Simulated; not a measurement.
Two G0W0 runs on HfSeS (2H monolayer (Janus)).

The cell holds 3 atoms: 1 Hf, 1 S and 1 Se. Cell: a = 3.612 Å, b = 3.612 Å, c = 29.700 Å, α = 90.0°, β = 90.0°, γ = 120.0°. Vacuum lies along c.

```
Hf S Se
1.0
     3.61181    0.00000    0.00000
    -1.80590    3.12792    0.00000
     0.00000    0.00000   29.70000
Hf S Se
1 1 1
Direct
  0.33333 0.66667 0.50392
  0.66667 0.33333 0.55456
  0.66667 0.33333 0.44544
```

The structure was relaxed with PBE. The runs that relaxed it are not among those shown. Spin-orbit coupling is left out unless a run names it. PAW set soft_2, made with PBE.

The first (start PBE, 6×6×1 mesh, 207 empty bands, screening to 42 eV; 8 threads of Arm Neoverse V1, shared host) gave, on its mesh: starting gap 1.02 eV, G0W0 gap 1.80 eV, mean of 1 + 4πα/V (set by the cell height) 2.51, 39 s.

The second gave: starting gap 1.02 eV, G0W0 gap 1.97 eV, mean of 1 + 4πα/V (set by the cell height) 2.48, 13 min.

Q: What was changed in the input? Choose among start, files, mesh, bands and cutoff, frequency model or another key.

Changed: empty bands from 207 to 819 and screening cutoff (eV) from 42.0 to 105.0. The starting gap stayed, which rules out the functional and points to the GW step. Other changes could give like numbers; this is the one that was made.

Limits: not at the basis limit; coarse mesh for a sheet; no spin-orbit coupling.

[Paths, hosts, dates, memory and timing lines, banners, echoed tables and standing remarks are left out of the program output.]

[Logs are printed without paths, hosts, clocks, repeated set-up lines and the standing remarks that a program may print on its own settings, such as how far it seeks lower states.]

[Runs of the session that timed out or met a known fault of the program may be left out.]

[Cells called generated may have been cut or substituted from an entry of the Crystallography Open Database or the Materials Project.]

[Hosts, paths, dates, database ids (printed as entryN), source tags and the programs' standing remarks are cut or masked in the printed files.]
